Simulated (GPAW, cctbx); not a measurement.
# How far are the atoms of Zr4GaCo from free atoms?

Aim: compute the bonding part of the density of Zr4GaCo, find which reflections carry it, and see how it biases an ordinary refinement.

The start was made by putting kin elements into a known structure type; the compound need not exist, or be stable, in this form. All numbers below are calculated.

**1. Relax the structure**

The density hangs on the geometry, so cell and atoms are relaxed first, with the symmetry held. The cutoff is set higher than for the density because stress converges slowly with plane waves.

Settings: GPAW 26.7.0, PBE, 570 eV, 5×5×5 k-points, Fermi–Dirac width 0.1 eV, spin-polarised, BFGS to 0.03 eV/Å.

```text
cell
1.0
    -3.209500000    3.209500000    2.791000000
     3.209500000   -3.209500000    2.791000000
     3.209500000    3.209500000   -2.791000000
Zr Ga Co
4 1 1
Direct
0.424100000 0.575900000 0.500000000
0.075900000 0.924100000 0.500000000
0.575900000 0.075900000 0.151800000
0.924100000 0.424100000 0.848200000
0.500000000 0.500000000 0.000000000
0.000000000 0.000000000 0.000000000
```

```console
$ OMP_NUM_THREADS=1 mpirun -n 4 gpaw python run.py > gpaw.log
```

```text
BFGS:    0      -42.555114        0.770746
BFGS:    1      -42.596473        0.697708
BFGS:    2      -42.752721        0.492109
BFGS:    3      -42.755790        0.422147
...
BFGS:   11      -42.853718        0.147832
BFGS:   12      -42.857607        0.045791
BFGS:   13      -42.857626        0.010259
cell  5.3833 5.3833 5.3833  103.60 103.60 121.99
volume 115.719 A^3, largest force 0.002 eV/A, largest stress 0.09 GPa
```

After 13 steps the volume has changed by +0.6 % and the energy by -0.303 eV; the largest stress left is 0.09 GPa. It took 7.8 min on 4 cores of Intel(R) Xeon(R) Platinum 8223CL CPU @ 3.00GHz (Skylake/Cascade Lake) (shared host), peak memory 1.4 GiB.

Relaxed structure: I422 (no. 97), a = 6.6584 Å, b = 6.6584 Å, c = 5.2203 Å, α = 90.00°, β = 90.00°, γ = 90.00°.

```csv
atom,mult.,x,y,z
Zr1,8,0.3400,0.1600,1/4
Ga1,2,0,0,1/2
Co1,2,0,0,0
```

**2. Density and charge transfer**

X-rays see the whole electron density, so the PAW density is rebuilt with its core regions. Subtracting spherical free atoms from the same code cancels the cores and leaves the deformation density Δρ, the part due to bonding.

Settings: PBE, 450 eV, 6×6×6 k-points, Fermi–Dirac width 0.1 eV, spin-polarised; primitive cell of 6 atoms.

```console
$ OMP_NUM_THREADS=1 mpirun -n 4 gpaw python run.py > gpaw.log
```

```text
|iter:   1|       0s |  -43.641569 | +0.15 |       |  +2.0066|
|iter:   2|       4s |  -42.744425 | -1.03 | -1.01 |  +1.9345|
|iter:   3|       8s |  -42.580876 | -2.09 | -1.18 |  +1.8584|
...
|iter:  16|      54s |  -42.443746c| -6.70 | -4.00 |  -0.0031|
|iter:  17|      57s |  -42.443747c| -7.30 | -4.38c|  -0.0011|
|iter:  18|      61s |  -42.443747c| -7.57c| -4.79c|  -0.0003|
```

```text
grid (54, 54, 54)  electrons 218.000  moved by bonding 1.072 e
deformation density beyond 0.5 A of the nuclei: max 0.139, min -0.166 e/A^3
atom        x       y       z   Voronoi charge  moment
Zr1    0.5900  0.8199  0.5000      0.108      -0.00
Zr2    0.9100  0.1801  0.5000      0.108      -0.00
Zr3    0.0900  0.5000  0.8199      0.108      -0.00
Zr4    0.4100  0.5000  0.1801      0.108      -0.00
Ga5    0.5000  0.0000  0.0000     -0.126       0.00
Co6    0.0000  0.0000  0.0000     -0.306      -0.00
mean inner potential of superposed free atoms 24.898 V
total magnetic moment -0.000 muB
```

Deformation density in a plane through the shortest contact of the Ga atom at the origin, in 0.01 e/Å³ (clipped at ±99); x from -1.6 to 4.2 Å, y from 2.4 down to -2.4 Å:

```text
  .   .  -5  -3  -1   1   2   1   1   2   1  -2  -4  -8   .   .
 -2  -4   1  -1   0   2   1   1   1   1   1  -1  -3  -1  -4  -2
 -3  -5  -3   1   3   3   2   1   0   1   2   2   0  -1  -4  -4
  0  -1   0   2   3   3   2   1   1   2   2   2   2   1  -1  -1
  2   2   1  -1  -3  -2   1   2   2   2   3   2   3   1   2   1
  1   2  -2  -7   .  -6  -4   2   1   0  14   .   9   0   2   1
 -1   2  -4   .   .   .  -6   1   0  -9   .   .   .  -5   1   0
  1   2  -2  -7   .  -7  -4   2   1   0  15   .   8   0   2   1
  2   2   1  -1  -3  -2   1   2   2   2   3   2   4   1   2   1
  0  -1   0   2   3   3   2   1   1   2   2   2   2   1  -1  -1
 -3  -5  -3   1   3   3   2   1   0   1   2   2   0  -2  -4  -4
 -2  -4   1  -1   0   2   1   1   1   1   1  -1  -3  -1  -4  -2
  .   .  -5  -3  -1   1   2   1   1   2   1  -2  -5  -8   .   .
```

Atoms in or within 0.15 Å of the plane: Ga (0.0, 0.0), Co (2.6, 0.0) Å. Dots mark points within about 0.45 Å of a nucleus; large values next to them are atomic features.

Co gains most (-0.31 e) and Zr loses most (+0.11 e), as electronegativity suggests. Along the shortest contact from the Ga atom at the map's origin, Ga–Co at 2.61 Å, Δρ is +0.02 e/Å³ at the midpoint: little piles up between the atoms. At the midpoints of other shortest contacts it is +0.01 (Zr–Ga, 2.82 Å) and -0.01 (Zr–Zr, 3.01 Å) e/Å³. Point values carry grid noise of about 0.01 e/Å³. The moments given at the start die out. The run needed 18 iterations, 81 s.

**3. From the density to structure factors**

The Fourier components of Δρ, added to those of the free atoms, give the static X-ray structure factors; the Mott–Bethe relation turns them into the Fourier components V of the potential that fast electrons feel.

```text
static structure factors of the conventional cell: F in electrons, V (Mott-Bethe) in volts
   h  k  l      d  |F| table  |F| free   |F| DFT   change   |V| free  |V| DFT  change %
   1  1  0  4.7082    23.130    23.116    23.483    0.367     0.411    0.250    -39.2
   1  0  1  4.1082     7.822     7.824     7.594   -0.231     0.059    0.136    131.3
   2  0  0  3.3292    15.455    15.512    14.978   -0.534     1.008    1.125     11.6
   0  0  2  2.6102   160.776   160.803   159.540   -1.262     5.828    5.999      2.9
   2  1  1  2.5865   193.744   193.629   193.028   -0.601     6.760    6.838      1.2
   2  2  0  2.3541   134.898   134.575   134.380   -0.195     4.315    4.336      0.5
   1  1  2  2.2828   159.532   159.148   158.913   -0.236     5.036    5.061      0.5
   3  1  0  2.1056   213.220   212.702   212.197   -0.505     6.450    6.494      0.7
   2  0  2  2.0541   186.233   185.732   185.587   -0.145     5.546    5.558      0.2
   3  0  1  2.0425     7.640     7.703     7.561   -0.141     0.025    0.036     47.6
   2  2  2  1.7481    40.228    39.808    39.521   -0.287     1.108    1.125      1.6
   3  2  1  1.7410    26.331    26.325    26.370    0.045     0.679    0.677     -0.3
   1  0  3  1.6836     7.578     7.562     7.558   -0.004     0.025    0.025      1.0
   4  0  0  1.6646    59.952    60.389    60.731    0.341     1.527    1.509     -1.2
```

The largest X-ray change is -1.26 e on 002, 0.8 % of |F|. For electrons V goes as (Z − F)/g², so a change of F counts against Z − F, which is small at low angle and wherever the atoms' terms cancel: |V| of 110 moves by -39.2 % (0.41 to 0.25 V) against +1.6 % in |F|. The tabulated Hartree–Fock atoms differ from the free DFT atoms by up to 0.52 e, so the choice of reference atom matters too.

**4. The functional ladder**

The same geometry is run with other functionals, to see whether the bonding signal is larger than the spread between approximations. Free atoms are LDA for LDA and PBE otherwise; meta-GGAs and hybrids keep PBE cores. Any other changed setting is in the row's label.

```csv
run,ΔF 002 (e),ΔF 211 (e),ΔF 200 (e),q(Co) (e),moved (e),time
PBE,-1.262,-0.601,-0.534,-0.306,1.072,81 s
LDA,-1.249,-0.564,-0.556,-0.310,1.011,71 s
r2SCAN,-1.420,-0.715,-0.616,-0.307,1.266,4 min
```

At the base's settings ΔF(002) spans -1.420 to -1.249 e, a spread of 14 % of the PBE value; over the three listed reflections the spread is at most 25 %, so the sign holds and the size hangs on the functional. The magnetic state differs between the runs (cell moments PBE 0.00, LDA 0.00, r2SCAN 0.42 μB), and that enters the spread. Times are from shared hosts.

**5. What a spherical-atom refinement makes of it**

Routine crystallography fits spherical atoms. To see the bias, intensities are simulated from tabulated atoms plus the DFT change ΔF, so that bonding alone can misfit (7600 reflections of the full sphere, merged to the counts below, to 0.4 Å, 1.5 % proportional noise plus counting noise, assumed isotropic U as listed, Δρ smeared by the mean U) and refined with cctbx over different ranges.

| range | data | R1 | GooF | U Zr1 (true 0.007) | U Ga1 (true 0.0077) | U Co1 (true 0.0081) | largest shift (Å) | Δρ max, min (e/Å³) |
| --- | --- | --- | --- | --- | --- | --- | --- | --- |
| all data | 964 | 0.0053 | 0.91 | 0.0070 | 0.0077 | 0.0081 | 0.0000 | 0.34, -0.29 |
| low resolution, d > 0.84 | 109 | 0.0037 | 1.01 | 0.0069 | 0.0075 | 0.0081 | 0.0002 | 0.11, -0.19 |
| high order, d < 0.75 | 813 | 0.0059 | 0.88 | 0.0070 | 0.0078 | 0.0081 | 0.0000 | 0.28, -0.25 |
| occupancies free, d > 0.7 | 185 | 0.0037 | 0.95 | 0.0069 | 0.0077 | 0.0081 | 0.0001 | 0.12, -0.17 |

With all data GooF is 0.91, so at this noise the bonding hardly shows; the top residual peak lies 1.22 Å from Zr and 2.49 Å from Zr. No U is off by more than 3 s.u. at low resolution. With Zr1 held at 1 and the scale free, the other occupancies refine to Ga1 1.002(0.002) and Co1 1.000(0.002), within three s.u. of full.

**6. Answer**

Bonding moves 1.07 e in the primitive cell of Zr4GaCo and changes the structure factors of the conventional cell in the table above by at most 1.26 e (002, 0.8 %), and among reflections above 2 % of the strongest by up to 3.4 % (200). The shortest bond, Ga–Co, has Δρ = +0.02 e/Å³ at its midpoint. At the base's settings ΔF(002) spans -1.420 to -1.249 e, a spread of 14 % of the PBE value; over the three listed reflections the spread is at most 25 %, so the sign holds and the size hangs on the functional. With all data GooF is 0.91, so at this noise the bonding hardly shows. Limits: static density, frozen cores, no spin–orbit coupling.

[Outputs are excerpts: Python notices, other lines and further rows are left out; steps that failed or that the build refused (PBEsol, TPSS) are not shown.]

[Logs are printed without paths, hosts, clocks, repeated set-up lines and the standing remarks that a program may print on its own settings, such as how far it seeks lower states.]
